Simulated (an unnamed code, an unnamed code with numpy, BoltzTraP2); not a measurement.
# Band extrema and thermoelectric coefficients of Li3SeF (invented, antiperovskite type), part 3 of 3

Wanted: the gap, valleys, effective masses and constant-relaxation-time transport of Li3SeF (invented, antiperovskite type).

unnamed code; DFT PBEsol, scalar-relativistic, plane waves, PAW.

So far, gap on the ground-state mesh (eV): step 2 (a first look on a coarse mesh) 2.14; step 3 (relaxing cell and atoms, k-mesh 6×6×6, smearing width 0.02 eV) 3.40; step 7 (k-mesh 6×6×6, smearing width 0.01 eV, other band count) 3.40.

## Step 8: Transport from the interpolated bands

Boltzmann transport with one relaxation time: doping only moves the chemical potential, and τ drops out of the Seebeck and Hall coefficients.

This step: DFT PBEsol, scalar-relativistic, plane waves, PAW (unnamed code with numpy post-processing).

This step gave:

```yaml
hole_density_of_states_mass_at_300_k: 10.7 m_e, all valleys
electron_density_of_states_mass_at_300_k: 0.479 m_e, all valleys; rough where light
gap_used: 3.401 eV
```

Rigid bands, constant relaxation time; rows that the mesh does not resolve are left out; x, y and z agree. Transport, by row, the first 40 of 48 rows:

| T (K) | doping (cm^-3, + holes) | mu - E_VBM (eV) | S x (uV/K) | sigma/tau x (1/(Ω m s)) | kappa_e/tau x (W/(m K s)) | S² sigma/tau x (W/(m K² s)) | R_H, B along z (cm³/C) | Lorenz number (1e-8 V²/K²) | conductivity mass (m_e) | minority/majority carriers | mean S with tau ~ 1/DOS (uV/K) |
| --- | --- | --- | --- | --- | --- | --- | --- | --- | --- | --- | --- |
| 300 | -1.00e21 | 3.955 | -37.2 | 4.76e19 | 3.47e14 | 6.57e10 | -0.00615 | 2.43 | 0.593 | 3.10e-67 | -8.7 |
| 300 | -3.00e20 | 3.724 | -33.7 | 1.54e19 | 1.13e14 | 1.75e10 | -0.0208 | 2.44 | 0.548 | 7.90e-63 | -17 |
| 300 | -1.00e20 | 3.561 | -63.8 | 5.61e18 | 3.83e13 | 2.28e10 | -0.0625 | 2.28 | 0.502 | 1.30e-59 | -37.3 |
| 300 | -3.00e19 | 3.466 | -126.4 | 1.76e18 | 1.08e13 | 2.81e10 | -0.208 | 2.05 | 0.481 | 1.70e-57 | -90.4 |
| 300 | -1.00e19 | 3.417 | -206.1 | 5.90e17 | 3.38e12 | 2.51e10 | -0.624 | 1.91 | 0.477 | 3.40e-56 | -167.5 |
| 300 | -3.00e18 | 3.378 | -304 | 1.77e17 | 9.85e11 | 1.64e10 | -2.08 | 1.85 | 0.477 | 5.10e-55 | -262.6 |
| 300 | -1.00e18 | 3.348 | -397 | 5.90e16 | 3.25e11 | 9.30e9 | -6.25 | 1.84 | 0.477 | 5.00e-54 | -354.5 |
| 300 | -1.00e17 | 3.287 | -594.6 | 5.90e15 | 3.24e10 | 2.09e9 | -62.6 | 1.83 | 0.477 | 5.20e-52 | -551.6 |
| 300 | 1.00e17 | 0.2347 | 996.3 | 9.58e14 | 4.43e9 | 9.51e8 | 49.2 | 1.54 | 2.94 | 5.30e-52 | 929.7 |
| 300 | 1.00e18 | 0.1752 | 797.9 | 9.58e15 | 4.43e10 | 6.10e9 | 4.92 | 1.54 | 2.94 | 5.30e-54 | 731.3 |
| 300 | 3.00e18 | 0.1467 | 703.3 | 2.87e16 | 1.33e11 | 1.42e10 | 1.64 | 1.54 | 2.94 | 5.80e-55 | 636.7 |
| 300 | 1.00e19 | 0.1156 | 599.6 | 9.57e16 | 4.43e11 | 3.44e10 | 0.492 | 1.54 | 2.94 | 5.30e-56 | 533.1 |
| 300 | 3.00e19 | 0.087 | 505.1 | 2.87e17 | 1.33e12 | 7.32e10 | 0.164 | 1.54 | 2.95 | 5.80e-57 | 438.7 |
| 300 | 1.00e20 | 0.0553 | 402.1 | 9.52e17 | 4.41e12 | 1.54e11 | 0.0491 | 1.55 | 2.96 | 5.10e-58 | 336.1 |
| 300 | 3.00e20 | 0.0254 | 309.3 | 2.82e18 | 1.31e13 | 2.70e11 | 0.0162 | 1.56 | 3 | 5.40e-59 | 244.3 |
| 300 | 1.00e21 | -0.0108 | 211.9 | 8.96e18 | 4.27e13 | 4.02e11 | 0.00474 | 1.59 | 3.15 | 4.00e-60 | 148.4 |
| 600 | -1.00e21 | 3.943 | -68.7 | 4.70e19 | 6.96e14 | 2.22e11 | -0.00615 | 2.47 | 0.599 | 2.50e-33 | -4.8 |
| 600 | -3.00e20 | 3.712 | -75.8 | 1.53e19 | 2.39e14 | 8.80e10 | -0.0208 | 2.61 | 0.552 | 7.40e-31 | -25.2 |
| 600 | -1.00e20 | 3.546 | -120.1 | 5.49e18 | 7.23e13 | 7.92e10 | -0.0625 | 2.2 | 0.513 | 5.50e-29 | -76.6 |
| 600 | -3.00e19 | 3.436 | -202.5 | 1.70e18 | 2.02e13 | 6.98e10 | -0.208 | 1.98 | 0.496 | 1.50e-27 | -154.8 |
| 600 | -1.00e19 | 3.364 | -290.6 | 5.73e17 | 6.55e12 | 4.84e10 | -0.625 | 1.9 | 0.492 | 1.80e-26 | -241.5 |
| 600 | -3.00e18 | 3.297 | -392 | 1.72e17 | 1.94e12 | 2.65e10 | -2.08 | 1.88 | 0.49 | 2.30e-25 | -342.4 |
| 600 | -1.00e18 | 3.239 | -486 | 5.75e16 | 6.44e11 | 1.36e10 | -6.25 | 1.87 | 0.49 | 2.10e-24 | -436.2 |
| 600 | -1.00e17 | 3.119 | -684.1 | 5.75e15 | 6.43e10 | 2.69e9 | -62.5 | 1.86 | 0.49 | 2.10e-22 | -634.2 |
| 600 | 1.00e17 | 0.5386 | 1078 | 6.20e14 | 3.73e9 | 7.20e8 | 42.9 | 1 | 4.54 | 2.10e-22 | 1026 |
| 600 | 1.00e18 | 0.4196 | 879.1 | 6.20e15 | 3.73e10 | 4.79e9 | 4.29 | 1 | 4.54 | 2.10e-24 | 827.3 |
| 600 | 3.00e18 | 0.3628 | 784.5 | 1.86e16 | 1.12e11 | 1.15e10 | 1.43 | 1 | 4.54 | 2.40e-25 | 732.7 |
| 600 | 1.00e19 | 0.3005 | 680.7 | 6.20e16 | 3.73e11 | 2.87e10 | 0.428 | 1 | 4.54 | 2.10e-26 | 628.9 |
| 600 | 3.00e19 | 0.2436 | 586.1 | 1.86e17 | 1.12e12 | 6.38e10 | 0.143 | 1 | 4.55 | 2.40e-27 | 534.3 |
| 600 | 1.00e20 | 0.1811 | 482.5 | 6.18e17 | 3.72e12 | 1.44e11 | 0.0426 | 1 | 4.56 | 2.10e-28 | 430.9 |
| 600 | 3.00e20 | 0.1235 | 388.2 | 1.84e18 | 1.11e13 | 2.77e11 | 0.0141 | 1.01 | 4.6 | 2.30e-29 | 337 |
| 600 | 1.00e21 | 0.0584 | 285.8 | 5.95e18 | 3.61e13 | 4.86e11 | 0.00406 | 1.01 | 4.74 | 2.00e-30 | 236 |
| 900 | -1.00e21 | 3.923 | -96.2 | 4.64e19 | 1.02e15 | 4.29e11 | -0.00616 | 2.45 | 0.608 | 7.20e-22 | -9.4 |
| 900 | -3.00e20 | 3.686 | -121.2 | 1.51e19 | 3.68e14 | 2.22e11 | -0.0208 | 2.71 | 0.56 | 5.10e-20 | -42.4 |
| 900 | -1.00e20 | 3.518 | -173.2 | 5.34e18 | 1.16e14 | 1.60e11 | -0.0626 | 2.41 | 0.528 | 1.30e-18 | -109 |
| 900 | -3.00e19 | 3.387 | -260.5 | 1.64e18 | 3.28e13 | 1.12e11 | -0.209 | 2.22 | 0.514 | 2.40e-17 | -198.3 |
| 900 | -1.00e19 | 3.291 | -350.4 | 5.53e17 | 1.07e13 | 6.79e10 | -0.626 | 2.16 | 0.51 | 2.50e-16 | -288.5 |
| 900 | -3.00e18 | 3.193 | -452.4 | 1.66e17 | 3.19e12 | 3.40e10 | -2.09 | 2.13 | 0.508 | 2.90e-15 | -390.6 |
| 900 | -1.00e18 | 3.107 | -546.6 | 5.55e16 | 1.06e12 | 1.66e10 | -6.26 | 2.13 | 0.508 | 2.70e-14 | -484.8 |
| 900 | -1.00e17 | 2.928 | -744.8 | 5.55e15 | 1.06e11 | 3.08e9 | -62.6 | 2.12 | 0.508 | 2.70e-12 | -683 |

Mean of the diagonal. The Seebeck coefficient by p-type doping:

| p-type doping (cm^-3) | 300 K (μV/K) | 600 K (μV/K) | 900 K (μV/K) |
| --- | --- | --- | --- |
| 1.0e17 | 996 | 1078 | 1109 |
| 1.0e18 | 798 | 879 | 910 |
| 3.0e18 | 703 | 784 | 816 |
| 1.0e19 | 600 | 681 | 712 |
| 3.0e19 | 505 | 586 | 617 |
| 1.0e20 | 402 | 482 | 514 |
| 3.0e20 | 309 | 388 | 419 |
| 1.0e21 | 212 | 286 | 315 |

The density of states has structure finer than the step of the table below, so its rows give means over 0.2 eV, whole bins alone (the curve runs from -1.5 to 4.9 eV). Peaks (eV: height): -1.42: 23.4, -1.30: 20.1, -0.14: 24.3, 4.70: 3.38.

Table of density of states by energy, zero at the valence-band maximum; means over each step:

| energy (eV) | density of states (states/eV/cell) |
| --- | --- |
| -1.4 | 14.1 |
| -1.2 | 9.88 |
| -1.0 | 5.95 |
| -0.8 | 0.0191 |
| -0.6 | 0.0702 |
| -0.4 | 8.24 |
| -0.2 | 18.3 |
| 0.0 | 3.41 |
| 0.2 | 0 |
| 0.4 | 0 |
| 0.6 | 0 |
| 0.8 | 0 |
| 1.0 | 0 |
| 1.2 | 0 |
| 1.4 | 0 |
| 1.6 | 0 |
| 1.8 | 0 |
| 2.0 | 0 |
| 2.2 | 0 |
| 2.4 | 0 |
| 2.6 | 0 |
| 2.8 | 0 |
| 3.0 | 0 |
| 3.2 | 0 |
| 3.4 | 0.0239 |
| 3.6 | 0.110 |
| 3.8 | 0.232 |
| 4.0 | 0.639 |
| 4.2 | 0.999 |
| 4.4 | 1.43 |
| 4.6 | 2.43 |
| 4.8 | 2.69 |

Settings: bands on 10×10×10 points, 416 star functions (5 a point), sums on 70×70×70; no shift of the gap.

The thermal density-of-states mass of electrons, 0.48 mₑ, agrees with 0.47 mₑ from the curvature and the valley count.

## Step 9: BoltzTraP2

BoltzTraP2 reads the same dense bands, as an independent check.

This step: DFT PBEsol, scalar-relativistic, plane waves, PAW; rigid bands, constant relaxation time (BoltzTraP2 26.3.1).

Started as:

```
$ btp2 -vv -n 4 interpolate -m 3 -e -0.2 -E 0.2 boltztrap.boltztrap
$ btp2 -vv -n 4 integrate interpolation.bt2 200:900:200
```

Numbers of over 12 decimals in the logs are rounded to 6 here.

What it wrote:

```text
[... loader messages cut ...]
INFO    │ successfully loaded a VASP calculation
INFO    │ Fermi energy: 0.064936
INFO    │ Number of independent second-order linear response tensors: 1
INFO    │ Nvalence (before BANDANA) = 32.0
INFO    │ BANDANA output
INFO    │ 10 -0.051876 -0.031068 True
INFO    │ 11 -0.051876 -0.031068 True
INFO    │ 12 -0.048322 -0.031068 True
INFO    │ 13 -0.016616 -0.00216718 True
INFO    │ 14 -0.016616 0.00243617 True
INFO    │ 15 -0.016616 0.00243617 True
INFO    │ 16 0.127434 0.209273 True
INFO    │ 17 0.177281 0.260797 True
INFO    │ 18 0.177281 0.270635 True
INFO    │ 19 0.261762 0.350362 True
INFO    │ Nvalence (after BANDANA chops off low and high lying bands) = 12.0
INFO    │ there are 56 irreducible k points in the input
INFO    │ 168 irreducible k points have been requested
INFO    │ 48 unique rotations
INFO    │ 8064 total k points in the sphere
INFO    │ 253 irreducible k points have been generated
INFO    │ the interpolation took 0.012 s
INFO    │ about to save the results to <dir>
INFO    │ saving the results took 0.0133 s
INFO    │ successfully loaded a BT2 calculation
INFO    │ Fermi energy: 0.064936
INFO    │ sucessfully loaded interpolation.bt2
INFO    │ rebuilding the bands took 0.054 s
INFO    │ computing the DOS took 0.033 s
INFO    │ smoothing the DOS took 0.000454 s
INFO    │ Temperatures: [200. 400. 600. 800.]
INFO    │ Fermi level from DFT: 0.064936
INFO    │ Refined Fermi level: 0.064991
INFO    │ Intrinsic chemical potential for each T: [0.06499118 0.06499118 0.06499118 0.06499118]
INFO    │ Chemical potentials: [-0.02858105 -0.0282644  -0.02794774 ...  0.3241752   0.32449186
INFO    │   0.32480851]
INFO    │ computing the FD moments took 0.293 s
INFO    │ trace output file: interpolation.trace
INFO    │ conductivity/seebeck output file: interpolation.condtens
INFO    │ Hall coefficient output file: interpolation.halltens
INFO    │ JSON output file: interpolation.btj
```

Elapsed: 2.5 s, on 4 threads of AMD EPYC 9R45, shared host; peak memory 0.56 GiB; 2.6 s of CPU time.

Resolved: 1.6 or more steps of the interpolation mesh to the thermal or Fermi wavevector, and some 400 points in the thermal shell; interpolated between the rows of .condtens and .halltens to the stated doping; x, y and z agree. Transport, by row, the first 40 of 48 rows:

| T (K) | doping (cm^-3, + holes) | mu - E_VBM (eV) | S x (uV/K) | sigma/tau x (1/(Ω m s)) | kappa_e/tau x (W/(m K s)) | R_H xyz, B along z (cm³/C) | resolved by the mesh |
| --- | --- | --- | --- | --- | --- | --- | --- |
| 200 | -1.00e21 | 3.958 | -24.2 | 5.00e19 | 2.36e14 | -0.00581 | no |
| 200 | -3.00e20 | 3.724 | -2.5 | 1.24e19 | 8.90e13 | -0.0261 | no |
| 200 | -1.00e20 | 3.563 | -52.2 | 4.78e18 | 3.17e13 | -0.0737 | no |
| 200 | -3.00e19 | 3.472 | -103.8 | 1.63e18 | 8.06e12 | -0.223 | no |
| 200 | -1.00e19 | 3.427 | -150.9 | 5.75e17 | 2.40e12 | -0.641 | no |
| 200 | -1.00e18 | 3.376 | -339.6 | 6.03e16 | 2.06e11 | -6.15 | no |
| 200 | 1.00e18 | 0.1036 | 741.7 | 1.11e16 | 3.84e10 | 5.09 | yes |
| 200 | 1.00e19 | 0.0638 | 543.6 | 1.11e17 | 3.86e11 | 0.508 | yes |
| 200 | 3.00e19 | 0.0446 | 449.4 | 3.32e17 | 1.16e12 | 0.169 | yes |
| 200 | 1.00e20 | 0.023 | 347.1 | 1.10e18 | 3.84e12 | 0.0505 | yes |
| 200 | 3.00e20 | 0.0017 | 256.4 | 3.27e18 | 1.15e13 | 0.0167 | yes |
| 200 | 1.00e21 | -0.0263 | 163.8 | 1.04e19 | 3.78e13 | 0.00492 | no |
| 400 | -1.00e21 | 3.953 | -50.5 | 4.83e19 | 4.45e14 | -0.00603 | no |
| 400 | -3.00e20 | 3.721 | -51.1 | 1.50e19 | 1.60e14 | -0.0213 | no |
| 400 | -1.00e20 | 3.557 | -87.6 | 5.55e18 | 5.01e13 | -0.0626 | no |
| 400 | -3.00e19 | 3.459 | -158.9 | 1.71e18 | 1.37e13 | -0.21 | no |
| 400 | -1.00e19 | 3.402 | -240.3 | 5.71e17 | 4.51e12 | -0.636 | no |
| 400 | -1.00e18 | 3.314 | -431.8 | 5.76e16 | 4.40e11 | -6.33 | no |
| 400 | 1.00e18 | 0.2531 | 834.6 | 8.19e15 | 4.42e10 | 4.8 | yes |
| 400 | 1.00e19 | 0.1737 | 636.3 | 8.19e16 | 4.42e11 | 0.479 | yes |
| 400 | 3.00e19 | 0.1357 | 541.7 | 2.45e17 | 1.33e12 | 0.16 | yes |
| 400 | 1.00e20 | 0.0938 | 438.4 | 8.14e17 | 4.41e12 | 0.0478 | yes |
| 400 | 3.00e20 | 0.0548 | 344.9 | 2.41e18 | 1.31e13 | 0.0158 | yes |
| 400 | 1.00e21 | 0.0094 | 245.1 | 7.72e18 | 4.24e13 | 0.0046 | yes |
| 600 | -1.00e21 | 3.943 | -69.8 | 4.71e19 | 6.88e14 | -0.00615 | no |
| 600 | -3.00e20 | 3.711 | -76.8 | 1.53e19 | 2.40e14 | -0.0208 | no |
| 600 | -1.00e20 | 3.546 | -121.7 | 5.52e18 | 7.18e13 | -0.0621 | no |
| 600 | -3.00e19 | 3.436 | -204.6 | 1.69e18 | 2.02e13 | -0.209 | yes |
| 600 | -1.00e19 | 3.364 | -292.3 | 5.66e17 | 6.58e12 | -0.63 | yes |
| 600 | -1.00e18 | 3.238 | -487.1 | 5.68e16 | 6.49e11 | -6.3 | no |
| 600 | 1.00e18 | 0.4196 | 879.1 | 6.21e15 | 3.75e10 | 4.31 | yes |
| 600 | 1.00e19 | 0.3005 | 680.7 | 6.21e16 | 3.75e11 | 0.43 | yes |
| 600 | 3.00e19 | 0.2436 | 586.1 | 1.86e17 | 1.12e12 | 0.143 | yes |
| 600 | 1.00e20 | 0.1811 | 482.5 | 6.18e17 | 3.74e12 | 0.0428 | yes |
| 600 | 3.00e20 | 0.1235 | 388.2 | 1.84e18 | 1.11e13 | 0.0141 | yes |
| 600 | 1.00e21 | 0.0585 | 285.9 | 5.96e18 | 3.63e13 | 0.00408 | yes |
| 800 | -1.00e21 | 3.93 | -87.8 | 4.65e19 | 9.19e14 | -0.00618 | yes |
| 800 | -3.00e20 | 3.695 | -105.9 | 1.52e19 | 3.26e14 | -0.0207 | no |
| 800 | -1.00e20 | 3.528 | -156.3 | 5.41e18 | 9.94e13 | -0.0622 | no |
| 800 | -3.00e19 | 3.405 | -243.4 | 1.66e18 | 2.80e13 | -0.208 | yes |

Where its mesh resolves the carriers it lies within 3 µV/K of the own sums, in the mean over directions.

## Step 10: Another input tried

In this try the input is made faulty on purpose, to show what that does.

An input tried on the way.

This step: DFT PBEsol, scalar-relativistic, plane waves, PAW (unnamed code).

File input.yaml:

```yaml
crystal:
  lattice:
    - [4.6837001709, 0.0, 0.0]
    - [0.0, 4.6837001709, 0.0]
    - [0.0, 0.0, 4.6837001709]
  atoms:
    - { symbol: F, position: [0.0, 0.0, 0.0] }
    - { symbol: Se, position: [0.5, 0.5, 0.5] }
    - { symbol: Li, position: [0.5, 0.5, 0.0] }
    - { symbol: Li, position: [0.5, 0.0, 0.5] }
    - { symbol: Li, position: [0.0, 0.5, 0.5] }
kpoints:
  mp_grid: { grid: [6, 6, 6] }
hamiltonian:
  xc: pbesol
scf:
  occupations: { method: fixed }
output:
  forces: true
  stress: true
  eigenvalues: true
phonons:
  method: dfpt
  qpoints: [[0, 0, 0]]
  electron_phonon_deformation_potentials: { window_half_width: 1.0 }
```

Started as:

```
$ dft run input.yaml --threads 4 --pin off --max-ram 9216MiB --backend cpu --events-out ev --progress --plain --runs-dir out
```

What it wrote:

```text
Error: phonons.electron_phonon_deformation_potentials: without scf.occupations: <smearing|tetrahedron|explicit> — under fixed occupations the pass over k and k+q converges the filled bands alone, so the bands above them are not fit to be written, and the export is of the bands about the Fermi level of a smeared state; use a smeared scf.occupations method
```

Wall time 0.02 s (4 threads); peak memory 0.043 GiB.

The input was rejected at the start.

The program's message: “Error: phonons.electron_phonon_deformation_potentials: without scf.occupations: <smearing|tetrahedron|explicit> — under fixed occupations the pass over k and k+q converges the filled bands alone, so t …”

The fault put into the input: the export needs empty bands converged at k and k + q, which fixed occupations do not give.

## Step 11: Summary of results

```
gap                                                      : 3.401 eV, indirect
valence-band maximum                                     : M
conduction-band minimum                                  : Γ
electron masses (mₑ)                                     : 0.468, 0.468, 0.468
hole valleys                                             : 3
hole masses along [100], from the top branch down (mₑ)   : 2.34, 2.34
hole masses along [111], from the top branch down (mₑ)   : 4.32, 1.32
Seebeck coefficient at 300 K, n-type 1e19 cm⁻³ (x, y, z) : -206, -206, -206 µV/K
Seebeck coefficient at 300 K, p-type 1e19 cm⁻³ (x, y, z) : 600, 600, 600 µV/K
```

In words: Li3SeF (invented, antiperovskite type) has an indirect gap of 3.40 eV at this level, from M to Γ, with conductivity masses of 0.47 mₑ (from the curvature) for electrons and 2.9 mₑ (thermal average) for holes. The conduction valley is nearly isotropic. The valence top is 2-fold degenerate, so holes have several branches whose masses depend on direction. At 1e20 cm⁻³ and 300 K the power factor over τ is larger for holes, by a factor of 6.8; equal relaxation times are assumed, which favours heavy bands. BoltzTraP2 and the finer own interpolation differ by 0 µV/K in the median over 8 shared points, 2 at most. Between 1e17 and 1e18 cm⁻³ the Seebeck coefficient of holes falls by 198 µV/K, the (k/e) ln 10 = 198 µV/K a decade of a non-degenerate gas. At 300 K and 1e18 cm⁻³ the holes give a Lorenz number of 1.54e-8 V²/K², against 1.86e-8 for one parabolic band: bands that are flat along one direction or narrow against kT pull it down (1.49e-8 in two dimensions). Holes in wide-gap halides tend to trap themselves and hop, and such crystals are hard to dope, so the p-type rows are formal. Semilocal functionals usually give gaps that are too small, and light masses that are too light along with them. Spin–orbit coupling is left out, which can shift and split bands of the heavier elements. The structure was built on a prototype and is not known to exist; its stability against other structures was not tested. A zone-centre mode is imaginary: this structure is unstable and would distort. Heavy hole masses rest on level differences of a few meV, which the changing plane-wave count disturbs at this cutoff; they can be off by a quarter.

[Launcher and loader lines and one remark on files are left out of these logs.]

[Logs are printed without paths, hosts, clocks, repeated set-up lines and the standing remarks that a program may print on its own settings, such as how far it seeks lower states.]

[Hosts, paths, dates, database ids (printed as entryN), source tags and the programs' standing remarks are cut or masked in the printed files.]
